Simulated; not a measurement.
# honeycomb GaP under silicene, AA: dipole of the cell against applied field, fitted and tested on a withheld row

System: honeycomb GaP under silicene, AA, 1 P, 1 Ga and 2 Si in the cell. Cell as run: a = 3.813, b = 3.813, c = 21.567 Å, angles 90.0, 90.0, 120.0°, 4 atoms. From the study “Stack of honeycomb GaP under silicene, unshifted in a perpendicular field”.

Method: plane-wave DFT, PBE-D3(BJ), built-in PAW; response to a field along the normal, atoms held. The program's warnings: xc potential rough in thin density. Semilocal functionals give gaps that are too small, and excitons are not included. The field series itself is without spin-orbit coupling.

The table, with one value held back:

```
applied field (V/Å)  dipole of the cell (e·Å)
               -0.3                   -0.1380
               -0.1                   -0.0530
                  0                   -0.0106
                0.1                         ?
                0.5                    0.2018
```

Fit the rows given and predict the dipole of the cell at applied field = 0.1 V/Å.

**Law.** In a weak field the induced dipole is proportional to the field, so the points should lie on a straight line whose intercept is the permanent dipole. In symbols, p = c0 + c1 F, with dipole of the cell in e·Å.

**Fit.** Least squares on 4 rows: the means are 0.025 for F and 5.0000e-5 for the value; the sums about the means are Sxx = 0.3475 and Sxy = 0.147595. So c1 = Sxy/Sxx = 0.424734 and c0 = 5.0000e-5 − c1 × 0.025 = -0.010568.

```
applied field (V/Å)  computed       fit  computed − fit
               -0.3   -0.1380  -0.13799        -0.00001
               -0.1   -0.0530  -0.05304         0.00004
                  0   -0.0106  -0.01057        -0.00003
                0.5    0.2018   0.20180         0.00000
```

The slope, 0.425 e Å²/V, is the response of the cell; times 14.40 eV Å it is a polarisability volume α of 6.12 Å³. Over the cell's area of 12.59 Å², 4πα/A = 6.1 Å, which in a slab model is d (1 − 1/ε).

**Prediction.** At applied field = 0.1 V/Å the law predicts 0.03191 e·Å. The computed value is 0.0318 e·Å, 0.00011 below the prediction. The row lies between fitted rows, so this is an interpolation. The miss is 3.9 times the rms residual of the fit, 0.00003.

Wall times in the study that this comes from, which may hold more runs than are used here (PBE-D3(BJ), GaSi2P, 4 atoms, k-mesh 12×12×1, cutoff 420 eV), all on 2 threads of AMD EPYC 9R14 (Zen 4), shared host:

| run | runs | wall time |
| --- | --- | --- |
| SCF, bands and DOS | 2 | 23 s each |
| SCF and bands | 3 | 6.8 to 7.3 s each |

[Logs are printed without paths, hosts, clocks, repeated set-up lines and the standing remarks that a program may print on its own settings, such as how far it seeks lower states.]

[Hosts, paths, dates, database ids (printed as entryN), source tags and the programs' standing remarks are cut or masked in the printed files.]

[Maps of the electrostatic potential energy from the program leave out the sawtooth potential of an applied field or a dipole correction, so their vacuum need not be flat; planar profiles and work functions include it.]
